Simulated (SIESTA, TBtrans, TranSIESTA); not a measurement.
# Green-function transport: 3 layers of MgO(001) between W(100) leads (relaxed at zero bias, lead layers held), part 3 of 4

Which level of theory is enough for the transmission of 3 layers of MgO(001) between W(100) leads (relaxed at zero bias, lead layers held)? The current runs along the third cell vector; the first and last atoms are layers of the leads.

SIESTA 5.4.2, TranSIESTA 5.4.2 and TBtrans 5.4.2; PBE, numerical atomic orbitals (DZP), PseudoDojo norm-conserving files converted to PSML; other levels are named step by step (the session's first sound run).

So far. Step 4 (Self-consistent junction, 0 V): The cycle met its tolerances with 120 electrons missing, so this case is not a sound solution and its transmission is not used. The charge balance is the check that shows it. Step 5 (Self-consistent junction, 0 V, case periodic cell): Counted from each run's Fermi level, the end layer's on-site energies lie 0.15 eV from those of the bulk electrode, a step that scatters a little.

## Step 6: T(E) at 0 V

This step: PBE, numerical atomic orbitals (DZP), PseudoDojo norm-conserving files converted to PSML; Hamiltonian of the periodic cell between leads' self-energies (TBtrans 5.4.2).

T(E) comes from the Green function of the saved Hamiltonian with both leads attached, energy by energy.

TBT.fdf reads:

```
TS.Voltage 0 eV
TBT.HS DEV.TSHS
%block TBT.k
  16 0 0 0.0
  0 16 0 0.0
  0 0 1 0.0
%endblock TBT.k
%block TBT.Contour.line
  from -0.62 eV to 0.62 eV
  delta 0.04 eV
  method mid-rule
%endblock TBT.Contour.line
TBT.T.Bulk true
TBT.DOS.Gf true
TBT.T.Eig 0
TBT.Elecs.Eta 0.0001 eV
%include DEV.fdf
```

Launch:

```
$ OMP_NUM_THREADS=1 mpirun -n 4 tbtrans TBT.fdf > periodic.tbt0.out
```

The program printed:

```text
[set-up: chosen lines alone; mixer, timer, moment and ruler lines and repeats of a warning are left out throughout]
                           *  WELCOME TO TBtrans  *
reinit: Reading from file TBT.fdf
reinit: System Label: DEV
tbt: Number of transport k-points = 130
tbt: Electronic temperature (reference)             =  300.0000 K
tbt: No applied bias
tbt:           >> Electrodes <<
tbt: >> Left
tbt:   Chemical shift                               =    0.000000 eV
tbt:   Electronic temperature                       =  300.000000 K
tbt:   Electrode self-energy imaginary Eta          =  0.1000E-03 eV
tbt: >> Right
tbt:   Chemical shift                               =    0.000000 eV
tbt:   Electronic temperature                       =  300.000000 K
tbt:   Electrode self-energy imaginary Eta          =  0.1000E-03 eV
ts:              >> TBtrans contour <<
 Left principal cell is perfect!
 Right principal cell is perfect!
Region (11): [A]-device
  [ 5 -- 15 ]
  [ 1 -- 4 ]
  [ 16 -- 19 ]
  [ 12 -- 15 ]
Region (3): [TRI] device region
tbt: [memory] sum of electrode and sparse: 9.421 MB
tbt: Estimated file size of DEV.TBT.nc: 4.866 MB
[...]
Currents (ensure entire Fermi function window):
Left -> Right, V [V] / I [A]:  0.00000     V /  0.00000     A
Left -> Right, V [V] / P [W]:  0.00000     V /  0.00000     W
```

Run time: 42 s. Hardware: 4 MPI ranks of Arm Neoverse V2, shared host; peak memory 0.2 GiB.

Numbers from this step:

```yaml
transmission_at_the_fermi_level: 5.84e-4
open_channels_of_the_lead: 1.351
conductance: 8.10e-4 G₀
conductance_per_area: 6.20e11 S/m²
```

One spin. Transmission against energy, zero at the Fermi level:

energy (eV), transmission and a bar:
```
   -0.600     0.0021 ##
   -0.560     0.0022 ##
   -0.480     0.0023 ##
   -0.440     0.0020 ##
   -0.360     0.0024 ##
   -0.320     0.0177 ####################
   -0.240     0.0025 ##
   -0.200     0.0021 ##
   -0.160     0.0013 #
   -0.080     0.0027 ###
   -0.040     0.0004 
    0.000     0.0006 
    0.040     0.0008 
    0.080     0.0015 #
    0.160     0.0052 ######
    0.200     0.0113 #############
    0.240     0.0200 #######################
    0.320     0.0166 ###################
    0.360     0.0209 ########################
    0.400     0.0261 ##############################
    0.440     0.0247 ############################
    0.480     0.0233 ###########################
    0.560     0.0227 ##########################
    0.600     0.0243 ############################
```

At the mean Fermi level; k in fractions of b1, b2. Transmission by k, the first 40 of 130 rows:

| k1 | k2 | weight | t |
| --- | --- | --- | --- |
| -0.4375 | 0 | 0.007812 | 0.002335 |
| -0.375 | 0 | 0.007812 | 3.41e-4 |
| -0.3125 | 0 | 0.007812 | 1.01e-4 |
| -0.25 | 0 | 0.007812 | 2.34e-6 |
| -0.1875 | 0 | 0.007812 | 7.76e-6 |
| -0.125 | 0 | 0.007812 | 0.008637 |
| -0.0625 | 0 | 0.007812 | 0.002365 |
| 0 | 0 | 0.003906 | 1.52e-4 |
| 0.5 | 0 | 0.003906 | 0.004975 |
| -0.4375 | 0.0625 | 0.007812 | 8.45e-4 |
| -0.375 | 0.0625 | 0.007812 | 4.10e-4 |
| -0.3125 | 0.0625 | 0.007812 | 7.24e-5 |
| -0.25 | 0.0625 | 0.007812 | 4.40e-6 |
| -0.1875 | 0.0625 | 0.007812 | 1.55e-5 |
| -0.125 | 0.0625 | 0.007812 | 7.12e-4 |
| -0.0625 | 0.0625 | 0.007812 | 0.002001 |
| 0 | 0.0625 | 0.007812 | 0.002365 |
| 0.0625 | 0.0625 | 0.007812 | 0.002001 |
| 0.125 | 0.0625 | 0.007812 | 7.12e-4 |
| 0.1875 | 0.0625 | 0.007812 | 1.55e-5 |
| 0.25 | 0.0625 | 0.007812 | 4.40e-6 |
| 0.3125 | 0.0625 | 0.007812 | 7.24e-5 |
| 0.375 | 0.0625 | 0.007812 | 4.10e-4 |
| 0.4375 | 0.0625 | 0.007812 | 8.45e-4 |
| 0.5 | 0.0625 | 0.007812 | 0.002258 |
| -0.4375 | 0.125 | 0.007812 | 6.97e-5 |
| -0.375 | 0.125 | 0.007812 | 3.86e-5 |
| -0.3125 | 0.125 | 0.007812 | 6.82e-6 |
| -0.25 | 0.125 | 0.007812 | 1.79e-7 |
| -0.1875 | 0.125 | 0.007812 | 8.95e-6 |
| -0.125 | 0.125 | 0.007812 | 1.52e-5 |
| -0.0625 | 0.125 | 0.007812 | 7.12e-4 |
| 0 | 0.125 | 0.007812 | 0.008637 |
| 0.0625 | 0.125 | 0.007812 | 7.12e-4 |
| 0.125 | 0.125 | 0.007812 | 1.52e-5 |
| 0.1875 | 0.125 | 0.007812 | 8.95e-6 |
| 0.25 | 0.125 | 0.007812 | 1.79e-7 |
| 0.3125 | 0.125 | 0.007812 | 6.82e-6 |
| 0.375 | 0.125 | 0.007812 | 3.86e-5 |
| 0.4375 | 0.125 | 0.007812 | 6.97e-5 |

Mulliken DOS an atom, one spin over height of the atomic layer and energy from the Fermi level.

log10 of the mean of each cell in states/eV. Values, 12 rows by 8 columns:
```
-0.1 -0.7 -1.7 -1.9 -1.7 -0.6 -1.0  0.2
 1.3 -0.9 -1.3 -1.8 -1.7 -0.6 -1.1  0.2
-0.3 -0.7 -1.7 -1.8 -1.7 -0.7 -1.1  0.0
-0.3 -0.7 -1.7 -1.8 -1.7 -0.7 -1.2 -0.1
-0.3 -0.6 -1.8 -2.1 -1.9 -0.7 -1.2 -0.2
-0.3 -0.7 -1.9 -2.6 -2.0 -0.6 -1.1 -0.2
 1.7 -0.3 -0.7 -2.0 -2.0 -0.5 -1.0 -0.1
-0.4 -0.6 -2.0 -3.0 -2.0 -0.5 -1.1 -0.1
 0.4  0.2 -1.1 -2.2 -1.5 -0.2 -0.8 -0.1
 0.9  0.6 -0.6 -1.9 -1.2  0.1 -0.6  0.0
 0.4 -0.5 -1.6 -2.8 -1.6 -0.3 -0.7  0.0
-0.1 -0.4 -1.6 -2.8 -1.6 -0.4 -0.7 -0.1
```
Columns: height of the atomic layer (Å) from 7.23 to 20.4 (not evenly spaced); rows upwards: energy from the Fermi level (eV) from -0.6 to 0.6.

One spin. Table of open channels of the lead by energy, zero at the Fermi level:

| energy (eV) | open channels of the lead |
| --- | --- |
| -0.600 | 1.24 |
| -0.560 | 1.15 |
| -0.480 | 1.13 |
| -0.440 | 1.10 |
| -0.360 | 1.13 |
| -0.320 | 1.16 |
| -0.240 | 1.12 |
| -0.200 | 1.18 |
| -0.160 | 1.18 |
| -0.080 | 1.26 |
| -0.040 | 1.32 |
| 0.000 | 1.35 |
| 0.040 | 1.36 |
| 0.080 | 1.40 |
| 0.160 | 1.40 |
| 0.200 | 1.52 |
| 0.240 | 1.60 |
| 0.320 | 1.60 |
| 0.360 | 1.69 |
| 0.440 | 1.88 |
| 0.480 | 1.98 |
| 0.560 | 2.04 |
| 0.600 | 2.04 |

The conductance is 8.1e-4 G0. That is a thermal mean; T at the Fermi level itself gives 5.8e-4 G0, and T(E) is not smooth near it. The layers next to the electrodes carry up to 12 times the density of states of their neighbours, as a mean over the energy window, which a clean join to the bulk electrodes would not give, so these densities of states aren't the junction's own. In two junctions of this kind that were run again with their own Hamiltonian in the electrode layers, the excess vanished and the conductance moved by 4 and 5 % (one of them with a smaller broadening too); single k-points can move more. By hand: With G0 = 2e²/h = 77.48 µS, G = 8.1e-4 × 77.48 µS = 0.0627 µS, a resistance of 15.9 MΩ a cell. Per area that is a resistance of 1.61 Ω µm². The largest transmission lies at k = (0.50, 0.12), 0.012.

## Step 7: The junction at zero bias, case basis SZP, periodic cell

This step: PBE, numerical atomic orbitals (SZP), PseudoDojo norm-conserving files converted to PSML; periodic run of the junction (SIESTA 5.4.2).

Changed here: basis SZP, periodic cell. A smaller basis is cheaper as a rule and a larger one more complete; the conductance shows what that is worth. The electrode was run again at this level first.

DEV.fdf reads:

```
SystemLabel DEV
NumberOfAtoms 19
NumberOfSpecies 3
%block ChemicalSpeciesLabel
  1 74 W
  2 8 O
  3 12 Mg
%endblock ChemicalSpeciesLabel
LatticeConstant 1.0 Ang
%block LatticeVectors
  3.180000 0.000000 0.000000
  0.000000 3.180000 0.000000
  0.000000 0.000000 27.580000
%endblock LatticeVectors
AtomicCoordinatesFormat Ang
%block AtomicCoordinatesAndAtomicSpecies
  0.000000 0.000000 0.795000 1
  1.590000 1.590000 2.385000 1
  0.000000 0.000000 3.975000 1
  1.590000 1.590000 5.565000 1
  0.000000 -0.000000 7.225477 1
  1.590000 1.590000 8.689652 1
  1.590000 1.590000 10.923527 2
  0.000000 0.000000 10.823861 3
  0.000000 0.000000 12.987125 2
  1.590000 1.590000 12.980767 3
  1.590000 1.590000 15.052711 2
  0.000000 0.000000 15.139077 3
  1.590000 1.590000 17.289148 1
  -0.000000 0.000000 18.761652 1
  1.590000 1.590000 20.419571 1
  0.000000 0.000000 22.015000 1
  1.590000 1.590000 23.605000 1
  0.000000 0.000000 25.195000 1
  1.590000 1.590000 26.785000 1
%endblock AtomicCoordinatesAndAtomicSpecies
XC.Functional GGA
XC.Authors PBE
PAO.BasisSize SZP
PAO.EnergyShift 0.01 Ry
PAO.SplitNorm 0.15
Mesh.Cutoff 300 Ry
ElectronicTemperature 300 K
Spin non-polarized
MaxSCFIterations 200
SCF.MustConverge true
SCF.DM.Tolerance 0.0001
SCF.H.Tolerance 0.001 eV
SCF.Mixer.Method Pulay
SCF.Mixer.Weight 0.05
SCF.Mixer.History 10
WriteMullikenPop 1
%block kgrid.MonkhorstPack
  8 0 0 0.0
  0 8 0 0.0
  0 0 2 0.0
%endblock kgrid.MonkhorstPack
%block TS.Elecs
  Left
  Right
%endblock TS.Elecs
%block TS.Elec.Left
  HS ELEC.TSHS
  DM-init bulk
  chemical-potential Left
  semi-inf-direction -A3
  electrode-position 1
  bulk true
  Eta 0.0001 eV
  Out-of-core true
  tbt.Out-of-core false
%endblock TS.Elec.Left
%block TS.Elec.Right
  HS ELEC.TSHS
  DM-init bulk
  chemical-potential Right
  semi-inf-direction +A3
  electrode-position end -1
  bulk true
  Eta 0.0001 eV
  Out-of-core true
  tbt.Out-of-core false
%endblock TS.Elec.Right
%block TS.ChemPots
  Left
  Right
%endblock TS.ChemPots
%block TS.ChemPot.Left
  mu V/2
  contour.eq
    begin
      C-Left
      T-Left
    end
%endblock TS.ChemPot.Left
%block TS.Contour.C-Left
  part circle
  from -100.0 eV + V/2 to -10 kT + V/2
  points 40
  method g-legendre
%endblock TS.Contour.C-Left
%block TS.Contour.T-Left
  part tail
  from prev to inf
  points 10
  method g-fermi
%endblock TS.Contour.T-Left
%block TS.ChemPot.Right
  mu -V/2
  contour.eq
    begin
      C-Right
      T-Right
    end
%endblock TS.ChemPot.Right
%block TS.Contour.C-Right
  part circle
  from -100.0 eV - V/2 to -10 kT - V/2
  points 40
  method g-legendre
%endblock TS.Contour.C-Right
%block TS.Contour.T-Right
  part tail
  from prev to inf
  points 10
  method g-fermi
%endblock TS.Contour.T-Right
TS.Elecs.Neglect.Principal true
TS.Contours.Eq.Pole 2.5 eV
%block TS.Contours.nEq
  neq
%endblock TS.Contours.nEq
%block TS.Contour.nEq.neq
  part line
  from -|V|/2 - 5 kT to |V|/2 + 5 kT
  delta 0.02 eV
  method mid-rule
%endblock TS.Contour.nEq.neq
Diag.ParallelOverK true
SaveElectrostaticPotential true
DM.UseSaveDM true
SolutionMethod diagon
TS.HS.Save true
```

Launch:

```
$ OMP_NUM_THREADS=1 mpirun -n 4 siesta DEV.fdf > szp.scf0.out
```

The program printed:

```text
[...]
initatomlists: Number of atoms, orbitals, and projectors:     19   220   479
siesta: k-grid: Number of k-points = 77
Attempting to read DM from file... Failed...
InitMesh: MESH = 36 x 36 x 288 = 373248
[...]
iscf     Eharris(eV)        E_KS(eV)     FreeEng(eV)     dDmax    Ef(eV) dHmax(eV)
[...]
scf:   24   -33019.124403   -33019.124403   -33019.141251  0.000060 -2.936369  0.002645
   scf:   25   -33019.124404   -33019.124404   -33019.141251  0.000013 -2.936412  0.002173
   scf:   26   -33019.124407   -33019.124405   -33019.141251  0.000023 -2.936537  0.001427
   scf:   27   -33019.124407   -33019.124406   -33019.141251  0.000028 -2.936552  0.000941
[...]
SCF Convergence by DM+H criterion
max |DM_out - DM_in|         :     0.0000279278
max |H_out - H_in|      (eV) :     0.0009406600
SCF cycle converged after 27 iterations
siesta:         Total =  -33019.124406
siesta:         Fermi =      -2.936552
Job completed
```

It took 42 s on 4 MPI ranks; peak memory 0.93 GiB.

Counted from each run's Fermi level, the end layer's on-site energies lie 0.18 eV from those of the bulk electrode, which is much: features of T(E) can be displaced by as much. The largest force on an atom between the electrode layers is 0.38 eV/Å.

## Step 8: T(E) at 0 V (run 2)

This step: PBE, numerical atomic orbitals (SZP), PseudoDojo norm-conserving files converted to PSML; Hamiltonian of the periodic cell between leads' self-energies (TBtrans 5.4.2).

TBT.fdf is that of step 6.

Launch:

```
$ OMP_NUM_THREADS=1 mpirun -n 4 tbtrans TBT.fdf > szp.tbt0.out
```

The program printed:

```text
[set-up: chosen lines alone; mixer, timer, moment and ruler lines and repeats of a warning are left out throughout]
                           *  WELCOME TO TBtrans  *
reinit: Reading from file TBT.fdf
reinit: System Label: DEV
tbt: Number of transport k-points = 130
tbt: Electronic temperature (reference)             =  300.0000 K
tbt: No applied bias
tbt:           >> Electrodes <<
tbt: >> Left
tbt:   Chemical shift                               =    0.000000 eV
tbt:   Electronic temperature                       =  300.000000 K
[...]
tbt:   Chemical shift                               =    0.000000 eV
tbt:   Electronic temperature                       =  300.000000 K
tbt:   Electrode self-energy imaginary Eta          =  0.1000E-03 eV
ts:              >> TBtrans contour <<
 Left principal cell is perfect!
 Right principal cell is perfect!
Region (11): [A]-device
  [ 5 -- 15 ]
  [ 1 -- 4 ]
  [ 16 -- 19 ]
  [ 12 -- 15 ]
Region (3): [TRI] device region
tbt: [memory] sum of electrode and sparse: 5.174 MB
tbt: Estimated file size of DEV.TBT.nc: 3.436 MB
[...]
Currents (ensure entire Fermi function window):
Left -> Right, V [V] / I [A]:  0.00000     V /  0.00000     A
Left -> Right, V [V] / P [W]:  0.00000     V /  0.00000     W
```

Wall time 16 s (4 MPI ranks); peak memory 0.2 GiB.

One spin. Transmission against energy, zero at the Fermi level:

| energy (eV) | transmission |
| --- | --- |
| -0.600 | 9.7e-4 |
| -0.560 | 0.00119 |
| -0.520 | 0.00139 |
| -0.480 | 0.00159 |
| -0.440 | 0.00246 |
| -0.400 | 0.00174 |
| -0.360 | 0.00425 |
| -0.320 | 0.00118 |
| -0.280 | 0.00110 |
| -0.240 | 0.00285 |
| -0.200 | 4.3e-4 |
| -0.160 | 2.5e-4 |
| -0.120 | 1.6e-4 |
| -0.080 | 1.9e-4 |
| -0.040 | 1.7e-4 |
| 0.000 | 2.7e-4 |
| 0.040 | 5.4e-4 |
| 0.080 | 0.00122 |
| 0.120 | 0.00288 |
| 0.160 | 0.00833 |
| 0.200 | 0.0189 |
| 0.240 | 0.0127 |
| 0.280 | 0.0116 |
| 0.320 | 0.0166 |
| 0.360 | 0.0240 |
| 0.400 | 0.0201 |
| 0.440 | 0.0172 |
| 0.480 | 0.0178 |
| 0.520 | 0.0209 |
| 0.560 | 0.0233 |
| 0.600 | 0.0261 |

The conductance is 4.5e-4 G0, 0.55 times that of the case periodic cell. That is a thermal mean; T at the Fermi level itself gives 2.7e-4 G0, and T(E) is not smooth near it. Per area that is a resistance of 2.91 Ω µm².

## Step 9: Self-consistent junction, 0 V, case functional LDA, periodic cell

This step: LDA, numerical atomic orbitals (DZP), PseudoDojo norm-conserving files converted to PSML; periodic run of the junction (SIESTA 5.4.2).

Changed here: functional LDA, periodic cell. The functional moves the levels of the channel against the Fermi level. The electrode was run again at this level first.

Changes to DEV.fdf since step 7:

```diff
@@ -36,5 +36,5 @@
 %endblock AtomicCoordinatesAndAtomicSpecies
-XC.Functional GGA
-XC.Authors PBE
-PAO.BasisSize SZP
+XC.Functional LDA
+XC.Authors PW92
+PAO.BasisSize DZP
 PAO.EnergyShift 0.01 Ry
```

Launch:

```
$ OMP_NUM_THREADS=1 mpirun -n 4 siesta DEV.fdf > lda.scf0.out
```

The program printed:

```text
[...]
initatomlists: Number of atoms, orbitals, and projectors:     19   313   479
siesta: k-grid: Number of k-points = 77
Attempting to read DM from file... Failed...
InitMesh: MESH = 36 x 36 x 288 = 373248
[...]
iscf     Eharris(eV)        E_KS(eV)     FreeEng(eV)     dDmax    Ef(eV) dHmax(eV)
[...]
scf:   23   -33035.908224   -33035.908226   -33035.924953  0.000029 -3.340079  0.003931
   scf:   24   -33035.908237   -33035.908231   -33035.924954  0.000065 -3.340089  0.003519
   scf:   25   -33035.908239   -33035.908235   -33035.924954  0.000072 -3.340114  0.002165
   scf:   26   -33035.908243   -33035.908239   -33035.924955  0.000079 -3.340152  0.000702
[...]
SCF Convergence by DM+H criterion
max |DM_out - DM_in|         :     0.0000788417
max |H_out - H_in|      (eV) :     0.0007019149
SCF cycle converged after 26 iterations
siesta:         Total =  -33035.908239
siesta:         Fermi =      -3.340152
Job completed
```

Wall time 78 s (4 MPI ranks); peak memory 1.1 GiB.

Counted from each run's Fermi level, the end layer's on-site energies lie 0.14 eV from those of the bulk electrode, a step that scatters a little. The largest force on an atom between the electrode layers is 0.33 eV/Å.

## Step 10: Transmission at zero bias

This step: LDA, numerical atomic orbitals (DZP), PseudoDojo norm-conserving files converted to PSML; Hamiltonian of the periodic cell between leads' self-energies (TBtrans 5.4.2).

TBT.fdf is that of step 8.

Launch:

```
$ OMP_NUM_THREADS=1 mpirun -n 4 tbtrans TBT.fdf > lda.tbt0.out
```

The program printed:

```text
[set-up: chosen lines alone; mixer, timer, moment and ruler lines and repeats of a warning are left out throughout]
                           *  WELCOME TO TBtrans  *
reinit: Reading from file TBT.fdf
reinit: System Label: DEV
tbt: Number of transport k-points = 130
tbt: Electronic temperature (reference)             =  300.0000 K
tbt: No applied bias
tbt:           >> Electrodes <<
tbt: >> Left
tbt:   Chemical shift                               =    0.000000 eV
tbt:   Electronic temperature                       =  300.000000 K
[...]
tbt:   Chemical shift                               =    0.000000 eV
tbt:   Electronic temperature                       =  300.000000 K
tbt:   Electrode self-energy imaginary Eta          =  0.1000E-03 eV
ts:              >> TBtrans contour <<
 Left principal cell is perfect!
 Right principal cell is perfect!
Region (11): [A]-device
  [ 5 -- 15 ]
  [ 1 -- 4 ]
  [ 16 -- 19 ]
  [ 12 -- 15 ]
Region (3): [TRI] device region
tbt: [memory] sum of electrode and sparse: 9.388 MB
tbt: Estimated file size of DEV.TBT.nc: 4.866 MB
[...]
Currents (ensure entire Fermi function window):
Left -> Right, V [V] / I [A]:  0.00000     V /  0.00000     A
Left -> Right, V [V] / P [W]:  0.00000     V /  0.00000     W
```

Run time: 42 s. Hardware: 4 MPI ranks; peak memory 0.22 GiB.

One spin. The transmission by energy, zero at the Fermi level:

| energy (eV) | transmission |
| --- | --- |
| -0.600 | 0.00248 |
| -0.560 | 0.00263 |
| -0.520 | 0.00270 |
| -0.480 | 0.00268 |
| -0.440 | 0.00220 |
| -0.400 | 0.00251 |
| -0.360 | 0.00254 |
| -0.320 | 0.00794 |
| -0.280 | 0.00542 |
| -0.240 | 0.00410 |
| -0.200 | 0.00333 |
| -0.160 | 0.00175 |
| -0.120 | 6.2e-4 |
| -0.080 | 4.0e-4 |
| -0.040 | 5.3e-4 |
| 0.000 | 6.5e-4 |
| 0.040 | 0.00125 |
| 0.080 | 0.00259 |
| 0.120 | 0.00549 |
| 0.160 | 0.0135 |
| 0.200 | 0.0200 |
| 0.240 | 0.0157 |
| 0.280 | 0.0162 |
| 0.320 | 0.0222 |
| 0.360 | 0.0258 |
| 0.400 | 0.0227 |
| 0.440 | 0.0217 |
| 0.480 | 0.0230 |
| 0.520 | 0.0238 |
| 0.560 | 0.0258 |
| 0.600 | 0.0255 |

The conductance is 0.00101 G0, 25 % over that of the case periodic cell. That is a thermal mean; T at the Fermi level itself gives 6.5e-4 G0. The layers next to the electrodes carry up to 8.3 times the density of states of their neighbours, as a mean over the energy window, which a clean join to the bulk electrodes would not give, so these densities of states aren't the junction's own. In two junctions of this kind that were run again with their own Hamiltonian in the electrode layers, the excess vanished and the conductance moved by 4 and 5 % (one of them with a smaller broadening too); single k-points can move more. Per area that is a resistance of 1.29 Ω µm².

## Step 11: The junction at zero bias

This step: PBE, numerical atomic orbitals (DZP), PseudoDojo norm-conserving files converted to PSML; periodic run of the junction (SIESTA 5.4.2).

 The transverse mesh named in this case acts in the transmission step alone.

Changes to DEV.fdf since step 9:

```diff
@@ -36,4 +36,4 @@
 %endblock AtomicCoordinatesAndAtomicSpecies
-XC.Functional LDA
-XC.Authors PW92
+XC.Functional GGA
+XC.Authors PBE
 PAO.BasisSize DZP
```

Launch:

```
$ OMP_NUM_THREADS=1 mpirun -n 4 siesta DEV.fdf > dense.scf0.out
```

The program printed:

```text
[...]
initatomlists: Number of atoms, orbitals, and projectors:     19   313   479
siesta: k-grid: Number of k-points = 77
Attempting to read DM from file... Failed...
InitMesh: MESH = 36 x 36 x 288 = 373248
[...]
iscf     Eharris(eV)        E_KS(eV)     FreeEng(eV)     dDmax    Ef(eV) dHmax(eV)
[...]
scf:   24   -33022.402448   -33022.402446   -33022.419197  0.000043 -3.088028  0.004520
   scf:   25   -33022.402451   -33022.402449   -33022.419198  0.000097 -3.088054  0.002211
   scf:   26   -33022.402459   -33022.402454   -33022.419198  0.000125 -3.088167  0.000856
   scf:   27   -33022.402456   -33022.402455   -33022.419198  0.000016 -3.088180  0.000529
[...]
SCF Convergence by DM+H criterion
max |DM_out - DM_in|         :     0.0000159644
max |H_out - H_in|      (eV) :     0.0005289064
SCF cycle converged after 27 iterations
siesta:         Total =  -33022.402455
siesta:         Fermi =      -3.088180
Job completed
```

Wall time 83 s (4 MPI ranks); peak memory 1.1 GiB.

Counted from each run's Fermi level, the end layer's on-site energies lie 0.15 eV from those of the bulk electrode, a step that scatters a little.

[end of part 3 of 4]

[Logs are printed without paths, hosts, clocks, repeated set-up lines and the standing remarks that a program may print on its own settings, such as how far it seeks lower states.]

[Hosts, paths, dates, database ids (printed as entryN), source tags and the programs' standing remarks are cut or masked in the printed files.]

[The hand estimate by Mott's formula is printed only where it lies within 25 % of the full integral.]
